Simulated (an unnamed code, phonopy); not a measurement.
# YC (hypothetical, Fm-3m): a volume series of phonon spectra, part 2 of 2

Wanted: mode Grüneisen parameters of YC (hypothetical) and a free-energy fit over volumes. The crystal structure is hypothetical: it was made by swapping elements on a known structure type.

unnamed code; DFT PBEsol, scalar-relativistic, plane waves, PAW.

So far. Step 11 (Lattice dynamics at this volume, V/V0 1.03): No mode is imaginary beyond numerical noise at the solved wavevectors. The highest zone-centre mode (no LO–TO term) moved by -5.0 % for a volume change of +3.0 %. Step 12 (A cell at another volume, V/V0 0.97): The run ends at a pressure of 4.31 GPa.

### Step 13. Lattice dynamics at this volume, V/V0 0.97

input.yaml

```yaml
crystal:
  lattice:
    - [0.0, 2.4909646014, 2.4909646014]
    - [2.4909646014, 0.0, 2.4909646014]
    - [2.4909646014, 2.4909646014, 0.0]
  atoms:
    - { symbol: "Y", position: [0.0, 0.0, 0.0] }
    - { symbol: C, position: [0.5, 0.5, 0.5] }
kpoints:
  mp_grid: { grid: [16, 16, 16] }
hamiltonian:
  xc: pbesol
scf:
  occupations: { method: methfessel_paxton, width: 0.15 }
output:
  eigenvalues: true
phonons:
  method: dfpt
  qmesh: [4, 4, 4]
  temperatures: { t_max: 1000, t_step: 50 }
  qpath:
    path:
      - [[0.0, 0.0, 0.0], [0.5, 0.0, 0.5], [0.625, 0.25, 0.625]]
      - [[0.375, 0.375, 0.75], [0.0, 0.0, 0.0], [0.5, 0.5, 0.5], [0.5, 0.25, 0.75], [0.5, 0.0, 0.5]]
    npoints: 10
```

On the command line:

```bash
$ dft run input.yaml --threads 4 --pin off --max-ram 8192MiB --backend cpu --events-out ev --progress --plain --runs-dir out
```

Run time: 3.6 min. Hardware: 4 threads of Arm Neoverse V2, shared host; peak memory 3.3 GiB.

No LO-TO term. Phonon branches along the path, in cm⁻¹:

| point | branch 1 | branch 2 | branch 3 | branch 4 | branch 5 | branch 6 |
| --- | --- | --- | --- | --- | --- | --- |
| Γ | 0 | 0 | 0 | 353 | 353 | 353 |
| halfway | 102 | 102 | 191 | 350 | 350 | 356 |
| X | 122 | 122 | 240 | 339 | 339 | 403 |
| halfway | 125 | 142 | 234 | 326 | 331 | 401 |
| U | 136 | 181 | 218 | 312 | 326 | 395 |
| jump to K | 136 | 181 | 218 | 312 | 326 | 395 |
| halfway | 119 | 141 | 192 | 278 | 343 | 397 |
| Γ | 0 | 0 | 0 | 353 | 353 | 353 |
| halfway | 112 | 112 | 174 | 311 | 311 | 374 |
| L | 169 | 169 | 221 | 340 | 340 | 463 |
| halfway | 163 | 177 | 215 | 305 | 351 | 418 |
| W | 159 | 194 | 194 | 252 | 371 | 371 |
| halfway | 140 | 147 | 228 | 298 | 341 | 398 |
| X | 122 | 122 | 240 | 339 | 339 | 403 |

No mode is imaginary beyond numerical noise at the solved wavevectors. The highest zone-centre mode (no LO–TO term) moved by +5.0 % for a volume change of -3.0 %.

### Step 14. Single point at a scaled cell, V/V0 1.05

The cell differs from the one that the last finished run ended in (a 3.523 → 3.617 Å, b 3.523 → 3.617 Å, c 3.523 → 3.617 Å).

input.yaml, the sections that differ from step 13:

```yaml
crystal:
  lattice:
    - [0.0, 2.5576438991, 2.5576438991]
    - [2.5576438991, 0.0, 2.5576438991]
    - [2.5576438991, 2.5576438991, 0.0]
  atoms:
    - { symbol: "Y", position: [0.0, 0.0, 0.0] }
    - { symbol: C, position: [0.5, 0.5, 0.5] }
output:
  forces: true
  stress: true
  eigenvalues: true
# kpoints, hamiltonian, scf: as in step 13
# phonons: removed
```

The job ended after 0.73 s (4 threads; peak memory 0.35 GiB; 2.3 s of CPU time).

The run ends at a pressure of -5.90 GPa.

### Step 15. Phonons, V/V0 1.05

input.yaml, the sections that differ from step 14:

```yaml
output:
  eigenvalues: true
phonons:
  method: dfpt
  qmesh: [4, 4, 4]
  temperatures: { t_max: 1000, t_step: 50 }
  qpath:
    path:
      - [[0.0, 0.0, 0.0], [0.5, 0.0, 0.5], [0.625, 0.25, 0.625]]
      - [[0.375, 0.375, 0.75], [0.0, 0.0, 0.0], [0.5, 0.5, 0.5], [0.5, 0.25, 0.75], [0.5, 0.0, 0.5]]
    npoints: 10
# crystal, kpoints, hamiltonian, scf: as in step 14
```

It took 4.3 min on 4 threads; peak memory 3.5 GiB.

No LO-TO term. Phonon branches along the path, in cm⁻¹:

| point | branch 1 | branch 2 | branch 3 | branch 4 | branch 5 | branch 6 |
| --- | --- | --- | --- | --- | --- | --- |
| Γ | 0 | 0 | 0 | 308 | 308 | 308 |
| halfway | 103 | 103 | 164 | 304 | 304 | 324 |
| X | 140 | 140 | 216 | 294 | 294 | 373 |
| halfway | 140 | 151 | 212 | 286 | 287 | 368 |
| U | 142 | 168 | 202 | 271 | 297 | 356 |
| jump to K | 142 | 168 | 202 | 271 | 297 | 356 |
| halfway | 118 | 120 | 167 | 241 | 297 | 362 |
| Γ | 0 | 0 | 0 | 308 | 308 | 308 |
| halfway | 99 | 99 | 156 | 272 | 272 | 340 |
| L | 145 | 145 | 190 | 292 | 292 | 420 |
| halfway | 146 | 164 | 193 | 268 | 308 | 381 |
| W | 140 | 187 | 187 | 234 | 328 | 328 |
| halfway | 142 | 157 | 208 | 264 | 297 | 363 |
| X | 140 | 140 | 216 | 294 | 294 | 373 |

No mode is imaginary beyond numerical noise at the solved wavevectors. The highest zone-centre mode (no LO–TO term) moved by -8.4 % for a volume change of +5.0 %.

### Step 16. How the modes move with volume

This step: DFT PBEsol, scalar-relativistic, plane waves, PAW (phonopy 4.10.0).

Numbers from this step:

| Property | Result |
| --- | --- |
| share of modes with a negative Grüneisen parameter | 0.063 |

Mean Grüneisen, by row:

| T (K) | heat-capacity-weighted mean | root mean square |
| --- | --- | --- |
| 50 | 0.784 | 1.155 |
| 100 | 1.038 | 1.282 |
| 200 | 1.167 | 1.347 |
| 300 | 1.194 | 1.36 |
| 500 | 1.207 | 1.366 |
| 800 | 1.212 | 1.367 |

Table of mean mode Grueneisen parameter by wavenumber:

| wavenumber (cm⁻¹) | mean mode Grueneisen parameter |
| --- | --- |
| 7 | - |
| 22 | -0.283 |
| 52 | 0.163 |
| 67 | 0.801 |
| 96 | 1.02 |
| 111 | 0.455 |
| 126 | 0.635 |
| 156 | 1.09 |
| 170 | 0.902 |
| 185 | 1.14 |
| 215 | 1.26 |
| 230 | 1.22 |
| 259 | 1.3 |
| 274 | 1.66 |
| 289 | 1.66 |
| 318 | 1.7 |
| 333 | 1.67 |
| 348 | 1.5 |
| 378 | 1.23 |
| 393 | 1.13 |
| 422 | 1.15 |
| 437 | 1.19 |

Volume series, by row:

| V/V0 | V (Å³/atom) | pressure (GPa) | E - E0 (meV/atom) | gap (eV) | zero-point energy (meV/atom) | lowest on the path (cm⁻¹) | highest at Gamma without the LO-TO term (cm⁻¹) |
| --- | --- | --- | --- | --- | --- | --- | --- |
| 0.97 | 15.46 | 4.311 | 6.282 | 0 | 48.03 | 0 | 353 |
| 0.985 | 15.7 | 2.071 | 1.533 | 0 | 47.14 | 0 | 344.6 |
| 1 | 15.93 | -0.006 | 0 | 0 | 46.23 | 0 | 336.1 |
| 1.015 | 16.17 | -1.932 | 1.452 | 0 | 45.31 | 0 | 327.7 |
| 1.03 | 16.41 | -3.718 | 5.674 | 0 | 44.38 | 0 | 319.2 |
| 1.05 | 16.73 | -5.896 | 15.25 | 0 | 43.12 | 0 | 308.1 |

Optical frequency at Gamma without the LO-TO term, mode 4 against V/V0:

| V/V0 | optical frequency at Gamma without the LO-TO term, mode 4 (cm⁻¹) |
| --- | --- |
| 0.9700 | 353 |
| 0.9850 | 345 |
| 1.0000 | 336 |
| 1.0150 | 328 |
| 1.0300 | 319 |
| 1.0500 | 308 |

Grüneisen at points, by row:

| point | branch | frequency (cm⁻¹) | mode Grüneisen parameter |
| --- | --- | --- | --- |
| Γ | 4 | 336.1 | 1.68 |
| X | 1 | 131.2 | -1.89 |
| X | 3 | 232.4 | 1.28 |
| X | 4 | 321.8 | 1.79 |
| X | 6 | 391.2 | 0.97 |
| U | 1 | 140.1 | -0.6 |
| U | 2 | 177 | 0.82 |
| U | 3 | 213.2 | 0.89 |
| U | 4 | 296.9 | 1.74 |
| U | 5 | 315.3 | 1.18 |
| U | 6 | 379.8 | 1.31 |
| K | 1 | 140.1 | -0.6 |
| K | 2 | 177 | 0.82 |
| K | 3 | 213.2 | 0.89 |
| K | 4 | 296.9 | 1.74 |
| K | 5 | 315.3 | 1.18 |
| K | 6 | 379.8 | 1.31 |
| L | 1 | 159.9 | 1.9 |
| L | 3 | 209.2 | 1.86 |
| L | 4 | 321.3 | 1.87 |
| L | 6 | 446.3 | 1.22 |
| W | 1 | 152 | 1.57 |
| W | 2 | 193 | 0.38 |
| W | 4 | 246.5 | 0.9 |
| W | 5 | 354.3 | 1.54 |

### Step 17. Quasi-harmonic fit by phonopy

This step gave:

```yaml
volume_expansion_coefficient_at_300_k: 22.4 1e-6/K
isothermal_bulk_modulus_at_300_k: 125.8 GPa
c_p_at_300_k: 22.17 J/mol-atom/K
grueneisen_parameter_at_300_k: 1.241
```

Energy (each curve on its own zero) against volume; values in meV/atom:

| volume (Å³/atom) | static | F at 0 K | F at 300 K | F at 1300 K |
| --- | --- | --- | --- | --- |
| 15.456 | 6.28 | 8.61 | 10.4 | 21.9 |
| 15.695 | 1.53 | 2.97 | 4.14 | 11.5 |
| 15.934 | 0 | 0.53 | 1.02 | 3.96 |
| 16.173 | 1.45 | 1.06 | 0.81 | -0.92 |
| 16.412 | 5.67 | 4.35 | 3.32 | -3.31 |
| 16.731 | 15.2 | 12.7 | 10.5 | -2.98 |

Phonopy-qha, vinet fit of F(V) at each temperature; no electronic free energy. Qha vinet, by row:

| T (K) | fitted volume (Å³/atom) | alpha_V (1e-6/K) | B_T (GPa) | C_P (J/mol-atom/K) | Grueneisen |
| --- | --- | --- | --- | --- | --- |
| 100 | 16.01 | 9.08 | 129.7 | 10.59 | 1.065 |
| 150 | 16.02 | 14.84 | 128.9 | 15.95 | 1.158 |
| 200 | 16.04 | 18.51 | 127.9 | 19.12 | 1.202 |
| 250 | 16.05 | 20.83 | 126.9 | 21 | 1.225 |
| 300 | 16.07 | 22.4 | 125.8 | 22.17 | 1.241 |
| 350 | 16.09 | 23.55 | 124.6 | 22.95 | 1.253 |
| 400 | 16.11 | 24.45 | 123.5 | 23.5 | 1.263 |
| 450 | 16.13 | 25.21 | 122.3 | 23.9 | 1.272 |
| 500 | 16.15 | 25.87 | 121.2 | 24.21 | 1.28 |
| 550 | 16.17 | 26.47 | 120 | 24.46 | 1.288 |
| 600 | 16.19 | 27.03 | 118.8 | 24.67 | 1.296 |
| 650 | 16.21 | 27.56 | 117.6 | 24.84 | 1.304 |
| 700 | 16.24 | 28.08 | 116.4 | 25 | 1.312 |
| 750 | 16.26 | 28.59 | 115.2 | 25.13 | 1.32 |
| 800 | 16.28 | 29.09 | 114 | 25.26 | 1.328 |
| 850 | 16.31 | 29.59 | 112.8 | 25.38 | 1.336 |
| 900 | 16.33 | 30.1 | 111.7 | 25.49 | 1.344 |
| 950 | 16.36 | 30.61 | 110.4 | 25.6 | 1.352 |
| 1000 | 16.38 | 31.13 | 109.2 | 25.71 | 1.36 |
| 1050 | 16.41 | 31.65 | 108 | 25.81 | 1.368 |
| 1100 | 16.43 | 32.19 | 106.8 | 25.92 | 1.377 |
| 1150 | 16.46 | 32.73 | 105.6 | 26.02 | 1.385 |
| 1200 | 16.49 | 33.29 | 104.4 | 26.13 | 1.394 |
| 1250 | 16.51 | 33.86 | 103.2 | 26.24 | 1.403 |

Table of volume expansion coefficient, phonopy-qha, Vinet by temperature:

temperature (K), volume expansion coefficient, phonopy-qha, Vinet (1e-6/K) and a bar from the least value:
```
       75        5.5 
      125       12.2 #######
      150       14.8 ##########
      200       18.5 ##############
      250       20.8 ################
      275       21.7 #################
      325       23.0 ##################
      375       24.0 ###################
      400       24.4 ####################
      450       25.2 #####################
      500       25.9 #####################
      525       26.2 ######################
      575       26.8 ######################
      625       27.3 #######################
      650       27.6 #######################
      700       28.1 ########################
      725       28.3 ########################
      775       28.8 ########################
      825       29.3 #########################
      850       29.6 #########################
      900       30.1 ##########################
      950       30.6 ##########################
      975       30.9 ###########################
     1025       31.4 ###########################
     1075       31.9 ############################
     1100       32.2 ############################
     1150       32.7 #############################
     1200       33.3 #############################
     1225       33.6 #############################
     1275       34.1 ##############################
```

The fit gives a volume expansion of 22.4 × 10⁻⁶/K at 300 K.

### Step 18. Outcome

```json
{
 "volume expansion coefficient at 300 K": "22.4 1e-6/K",
 "isothermal bulk modulus at 300 K": "125.8 GPa",
 "C_P at 300 K": "22.17 J/mol-atom/K",
 "Grüneisen parameter at 300 K": "1.241",
 "mean mode Grüneisen parameter at 300 K": "1.19"
}
```

Near room temperature YC (hypothetical) expands by 22.4 × 10⁻⁶/K in volume by PBEsol, with C_P = 22.2 J/(mol K) per mole of atoms and B_T = 126 GPa. C_P at room temperature is 89 % of the classical 3R an atom, so the stiffest modes are still partly frozen out. The fit leaves out the electrons' free energy, which adds to C_P and to the expansion of a metal at high temperature. The heat-capacity-weighted Grüneisen parameter goes from 0.784 at 50 K to 1.21 at 800 K; 6 % of the modes stiffen on expansion. Weighting γ by the density of states and each mode's heat capacity at 300 K, modes below 150 cm⁻¹ give about 9 % of the sum of γC that drives the expansion, those up to 300 cm⁻¹ 50 % and the rest 42 %. Among the labelled points γ is largest for branch 1 at L (160 cm⁻¹, 1.9) and most negative for branch 1 at X (131 cm⁻¹, -1.9). The PAW files were made for PBE and are used here under another functional, for which the program regenerates the frozen cores.

[Logs are printed without paths, hosts, clocks, repeated set-up lines and the standing remarks that a program may print on its own settings, such as how far it seeks lower states.]

[Hosts, paths, dates, database ids (printed as entryN), source tags and the programs' standing remarks are cut or masked in the printed files.]

[A step with changed settings may run another functional than the one named; its input shows which.]

[Of the runs on displaced cells, only some may be shown.]
